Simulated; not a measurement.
# Scatterers in a linear Mg chain, part 4 of 4

Which defect blocks the current most, and in which spin?

DFT PBE, plane waves, PAW; relaxation of a chain's period (the session's first sound run).

So far, conductance of the junction (G₀): step 5 (transmission between the leads, 14 atoms, defect HH set into the chain) 0.00318; step 6 (transmission, 12 atoms, defect one atom moved sideways, not relaxed) 7.9e-5.

## (7) The same system on other settings: magnetization = {"spin_polarized": true}

This step: DFT PBE, plane waves, PAW; transmission of a junction in a chain; changed: magnetization = {"spin_polarized": true}.

System of this step: linear Mg chain, HH set into the chain. The cell holds 14 atoms: 12 Mg and 2 H. Cell: a = 7.500 Å, b = 7.500 Å, c = 38.657 Å, α = 90.0°, β = 90.0°, γ = 90.0°. Regions: held atoms, 7 atoms (7 Mg); free atoms, 7 atoms (5 Mg and 2 H). Vacuum lies along a and b. The structure's axis is c.

The atoms of the transmission run (HH set into the chain) are kept and the input is varied, to see whether the result depends on it. The ELF is not written this time.

input.yaml reads:

```yaml
crystal:
  lattice:
    - [7.5, 0.0, 0.0]
    - [0.0, 7.5, 0.0]
    - [0.0, 0.0, 38.65687377]
  atoms:
    - { symbol: Mg, position: [0.5, 0.5, 0.0], spin: 0.2 }
    - { symbol: Mg, position: [0.5, 0.5, 0.080109672], spin: 0.2 }
    - { symbol: Mg, position: [0.5, 0.5, 0.160219344], spin: 0.2 }
    - { symbol: Mg, position: [0.5, 0.5, 0.240329016], spin: 0.2 }
    - { symbol: Mg, position: [0.5, 0.5, 0.3166884344], spin: 0.2 }
    - { symbol: Mg, position: [0.5, 0.5, 0.3927338938], spin: 0.2 }
    - { symbol: Mg, position: [0.5, 0.5, 0.4678524323], spin: 0.2 }
    - { symbol: Mg, position: [0.5, 0.5, 0.6085083287], spin: 0.2 }
    - { symbol: Mg, position: [0.5, 0.5, 0.6836365074], spin: 0.2 }
    - { symbol: Mg, position: [0.5, 0.5, 0.759670984], spin: 0.2 }
    - { symbol: Mg, position: [0.5, 0.5, 0.839780656], spin: 0.2 }
    - { symbol: Mg, position: [0.5, 0.5, 0.919890328], spin: 0.2 }
    - { symbol: H, position: [0.5, 0.5, 0.5123743481], spin: 0.2 }
    - { symbol: H, position: [0.5, 0.5, 0.5639880679], spin: 0.2 }
kpoints:
  mp_grid: { grid: [1, 1, 4] }
scf:
  occupations: { method: fermi_dirac, width: 0.05 }
hamiltonian:
  xc: pbe
output:
  transmission:
    e_range: [-2, 2]
    de: 0.035
    kmesh: [1, 1]
    reduced_basis: true
    leads: [[11, 0]]
  dos: { projected: true, e_range: [-4, 3] }
  write_potential: true
  write_density: true
  volumetric_format: npy
magnetization:
  spin_polarized: true
```

Command:

```bash
dft run input.yaml --threads 4 --pin off --max-ram 8192MiB --backend cpu --events-out ev --progress --plain --runs-dir out
```

Numbers of over 12 decimals in the logs are rounded to 6 here.

Output:

```text
[...]
Crystal: 14 atoms, lattice volume = 2174.449 Å³
Basis set: ecut = 420 eV, 42513 PW (Γ)
Bands: 77, of which v1, the nominal top of the filled ones, is band 61 counted from 1 (60 counted from 0)
Symmetry: 8 space group operations
[...]
k-points: 3 of 4 (time reversal used)
[...]
Starting moments: Σ|m| = 2.8 μB on 14 of 14 sites
[...]
SCF iter   1: F=—  HF=-23104.667794 eV  |F-HF|=—  |Δ(HF+E_count)|=         —  Δρ=1.09e-2 (↑9.89e-3 ↓1.09e-2)  dr2=9.28e0  dr2_m=1.01e0  M=0.001 μB ∫|m|=0.170 μB  β_m=0.30  ethr=3.10e-3  ⟨swp⟩=25.3  Hψ=3302  notcnv=0
[...]
spin=Collinear: Resta preconditioning applied to the charge; magnetization (m = ρ↑ − ρ↓) channel mixes plain (no charge-response kernel on spin).
SCF iter   2: F=—  HF=-23103.016830 eV  |F-HF|=—  |Δ(HF+E_count)|=    1.65e0  Δρ=7.08e-3 (↑6.55e-3 ↓7.08e-3)  dr2=3.68e0  dr2_m=5.06e-1  M=0.001 μB ∫|m|=0.134 μB  β_m=0.30  ethr=3.10e-3  ⟨swp⟩=6.8  Hψ=809  notcnv=0
[...]
SCF iter  17: F=-23102.311164 eV  HF=-23102.311164 eV  |F-HF|=1.82e-11  |Δ(HF+E_count)|=   1.16e-9  Δρ=2.61e-8 (↑2.61e-8 ↓2.46e-8)  dr2=9.88e-11  dr2_m=9.57e-12  M=0.000 μB ∫|m|=0.000 μB  ethr=1.00e-12  ⟨swp⟩=3.2  Hψ=924  notcnv=0
SCF 1 converged in 17 iterations: F = -23102.311164 eV  dr2 = 9.88e-11
[...]
WARN: the starting moments were not kept: the SCF closed with an absolute magnetisation of 2.6e-5 μB, where they sum to 2.8 μB in size (14 sites). That is at most 0.1 of that sum. Measured as dr2_m measures the in/out step, that magnetisation stands 6.3e-12 eV from none, at or under the dr2_threshold of 1.0e-7 eV: it is no larger than a step whose dr2_m would equal this threshold. The system may hold no moment; this  [...]
transmission: 96 of 576 steps passed
transmission: 144 of 576 steps passed
[...]
transmission: 576 of 576 steps passed
[...]
Second SCF, for the conductance: iteration 1, dr2 1.161e-4 eV
Second SCF, for the conductance: iteration 2, dr2 1.512e-5 eV
Second SCF, for the conductance: iteration 3, dr2 4.864e-6 eV
Second SCF, for the conductance: iteration 4, dr2 1.153e-6 eV
Second SCF, for the conductance: iteration 5, dr2 5.731e-7 eV
Second SCF, for the conductance: iteration 6, dr2 1.638e-8 eV
transmission: 96 of 576 steps passed
transmission: 144 of 576 steps passed
[...]
transmission: 576 of 576 steps passed
SCF converged after 17 iterations
Magnetization: 0.0000 μB (61.0000 up, 61.0000 down)
Absolute magnetization: 0.0000 μB (∫|ρ↑−ρ↓|, with the PAW one-centre terms)
[...]
Per-site moments (μB) at R_I (Å): [(-6.12239814378584e-7, 1.277426), (-6.269413594132957e-7, 1.277426), (-5.378788776212081e-7, 1.277426), (-2.748396783440806e-7, 1.217624), (-1.0040823480806928e-7, 1.212618), (1.8161996182315345e-7, 1.197837), (7.220184782271322e-8, 0.709945), (1.0076314575353766e-7, 0.709918), (4.120467614923459e-7, 1.197991), (1.7989214876618097e-7, 1.212443), (-2.481960798979845e-7, 1.277426), (-5.062419454981216e-7, 1.277426), (3.234849489331122e-7, 0.709945), (5.670432684342471e-7, 0.709918)]
Free energy (F): -23102.311164 eV
[...]
Internal energy: -23102.305283 eV  (E = F + TS)
E sigma→0 (E₀):  -23102.308224 eV
Entropy (-TS):   -0.005881 eV (-0.420 meV/atom)
Fermi energy:    -1.256719 eV
[...]
--- Band table (eV; the first three rows and the last of 6) ---
  k-point 0 ↑: bands = [... 57 lower, -2.8525, -2.6466, -1.9734, -1.5891, -0.9385, -0.9385, -0.8619, -0.8619, ... 12 higher]
  k-point 1 ↑: bands = [... 57 lower, -2.9722, -2.5311, -2.0506, -1.5384, -0.9384, -0.9384, -0.8625, -0.8625, ... 12 higher]
  k-point 2 ↑: bands = [... 57 lower, -3.0967, -2.4281, -2.1390, -1.4951, -0.9382, -0.9382, -0.8630, -0.8630, ... 12 higher]
  k-point 2 ↓: bands = [... 57 lower, -3.0967, -2.4281, -2.1390, -1.4951, -0.9382, -0.9382, -0.8630, -0.8630, ... 12 higher]
--- Transmission ---
  basis      : 497 plane waves across, 48 finite elements along
  points     : 1, standing for a mesh of 1 x 1
[...]
filled         : 164.1 meV under the level at which it is neutral
    channels       : 0.000000e0 up, 0.000000e0 down
[...]
slowest decay  : 0.0184 /Å at (0.0000, 0.0000)
  junction   : crystal 0 to crystal 0, 1.55 to 37.11 Å
    transmission   : 0.000000e0 up, 0.000000e0 down
    error estimate : 0.000000e0 up, 0.000000e0 down from the reduction of the transverse basis, at the most 3.154569e-4 at 1.955000 eV
    conductance    : 4.3722e11 S/m² at 300 K (4.3869e11 on every other energy)
[...]
resistance     : 2.2414e0 Ω µm² beyond half of each lead's own
```

It took 3 min on 4 threads of AMD EPYC 7B13 (Zen 3), shared host; peak memory 4 GiB.

Numbers from this step:

- energy at zero smearing: -23102.3082 eV
- transmission at the energy nearest the Fermi level, spin up: 0
- transmission at the energy nearest the Fermi level, spin down: 0
- channels at the energy nearest the Fermi level, spin up: 0
- channels at the energy nearest the Fermi level, spin down: 0
- step of the lead's Hamiltonian: 5.8 meV
- slowest decay in the lead at the energy nearest the Fermi level: 0.0184 Å⁻¹
- conductance of the junction: 0.003174 G₀

Transmission against energy, zero at the Fermi level:

```csv
energy (eV),spin up,spin down
-2.000,0.659,0.659
-1.895,0.640,0.640
-1.790,0.622,0.622
-1.685,0.602,0.602
-1.615,0.586,0.586
-1.510,0.558,0.558
-1.405,0.521,0.521
-1.300,0.476,0.476
-1.195,0.424,0.424
-1.090,0.369,0.369
-0.985,0.314,0.314
-0.915,0.280,0.280
-0.810,0.235,0.235
-0.705,0.196,0.196
-0.600,0.164,0.164
-0.495,0.138,0.138
-0.390,0.115,0.115
-0.285,0.0938,0.0938
-0.215,0.0780,0.0780
-0.110,0.0436,0.0436
-0.005,0,0
0.100,0,0
0.205,0,0
0.310,0,0
0.415,0,0
0.485,0.0143,0.0143
0.590,0.0559,0.0559
0.695,0.0795,0.0795
0.800,0.0988,0.0988
0.905,0.118,0.118
1.010,0.138,0.138
1.115,0.162,0.162
1.185,0.181,0.181
1.290,0.214,0.214
1.395,0.255,0.255
1.500,0.309,0.309
1.605,0.392,0.392
1.675,0.548,0.548
1.710,0.0891,0.0891
1.745,0.379,0.379
1.815,0.486,0.486
1.885,0.612,0.612
```

Table of open channels of the lead by energy, zero at the Fermi level:

```csv
energy (eV),spin up,spin down
-2.000,1,1
-1.895,1,1
-1.790,1,1
-1.685,1,1
-1.615,1,1
-1.510,1,1
-1.405,1,1
-1.300,1,1
-1.195,1,1
-1.090,1,1
-0.985,1,1
-0.915,1,1
-0.810,1,1
-0.705,1,1
-0.600,1,1
-0.495,1,1
-0.390,1,1
-0.285,1,1
-0.215,1,1
-0.110,1,1
-0.005,0,0
0.100,0,0
0.205,0,0
0.310,0,0
0.415,0,0
0.485,3,3
0.590,3,3
0.695,3,3
0.800,3,3
0.905,3,3
1.010,3,3
1.115,3,3
1.185,3,3
1.290,3,3
1.395,3,3
1.500,3,3
1.605,3,3
1.710,3,3
1.815,4,4
1.885,4,4
```

It took 3 min against 89 s for the run it varies, and the conductance is 0.00317 G₀ against 0.00318 G₀.

Side by side:

```csv
quantity,this run,the run it varies,difference
conductance of the junction (G₀),0.0031742,0.0031767,-2.5e-6
```

The starting moments have collapsed: the run ends non-magnetic.

## (8) Summary of results

```
conductance of the perfect wire                   : 3.8e-4 G₀
conductance, HH set into the chain                : 0.00318 G₀ (one error term of 100 %, so a rough value at best)
conductance, one atom moved sideways, not relaxed : 7.9e-5 G₀
```

**Reading.** Summed over the computed window, 16 % of the lead's open channels pass the defect; the conductance at 300 K is 0.00318 G₀. Transport is coherent and elastic here: the atoms are frozen, so scattering by vibrations plays no part. In 2 junction runs the lead taken from the cell conducts 3.2e-4 G₀ to 0.159 G₀ against 3.8e-4 G₀ for the perfect chain's own run, a sign of another magnetic state or a shifted level there. One term of the program's error estimate for a conductance, of a junction or of the perfect wire, reaches 100 % in this session. The lead's cell of one atom keeps the chain straight and evenly spaced; a zigzag or dimerised form may lie lower.

[Logs are printed without paths, hosts, clocks, repeated set-up lines and the standing remarks that a program may print on its own settings, such as how far it seeks lower states.]

[Hosts, paths, dates, database ids (printed as entryN), source tags and the programs' standing remarks are cut or masked in the printed files.]
